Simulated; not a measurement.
# Calculated records

1T-MnSSe bilayer (AB) in a perpendicular field. The cell holds 6 atoms: 2 Se, 2 Mn and 2 S. Cell: a = 3.219 Å, b = 3.219 Å, c = 26.551 Å, α = 90.0°, β = 90.0°, γ = 120.0°. Regions: layer 1: 1T-MnSSe, 3 atoms (1 Se, 1 Mn and 1 S); layer 2: 1T-MnSSe, 3 atoms (1 Se, 1 Mn and 1 S). Vacuum lies along c. The calculation used plane-wave DFT, PBEsol-D3(BJ), built-in PAW (and 2 further levels or steps), with cutoff 420 eV, 18×18×1 k-mesh, smearing width 0.02585 eV, collinear spin, 2 layers, stack 1T-MnSSe bilayer (AB), starting moments -0.03 2.25 -0.03 0.02 -2.34 0.03 μB in one of its runs. The gap without field is none and the work function, upper face is 5.49 eV. The step between the vacuum levels is 0.519 eV and the equivalent conductor thickness, atoms held is 10.7 Å. It took 9 runs, 21 min in all on 4 threads of Intel Xeon 6975P-C (Granite Rapids), shared host (the runs of this entry). The induced dipole equals that of a perfect conductor 10.74 Å thick, while the outer atoms lie 8.55 Å apart. The two faces differ: the vacuum level above lies 0.52 eV higher than the one below. The run is spin-polarised, with a total moment of -0.08 μB a cell (absolute 5.34). The program's warnings: xc potential rough in thin density. There is no gap over 0.03 eV, with or without the field.

[Hosts, paths, dates, database ids (printed as entryN), source tags and the programs' standing remarks are cut or masked in the printed files.]

[Maps of the electrostatic potential energy from the program leave out the sawtooth potential of an applied field or a dipole correction, so their vacuum need not be flat; planar profiles and work functions include it.]
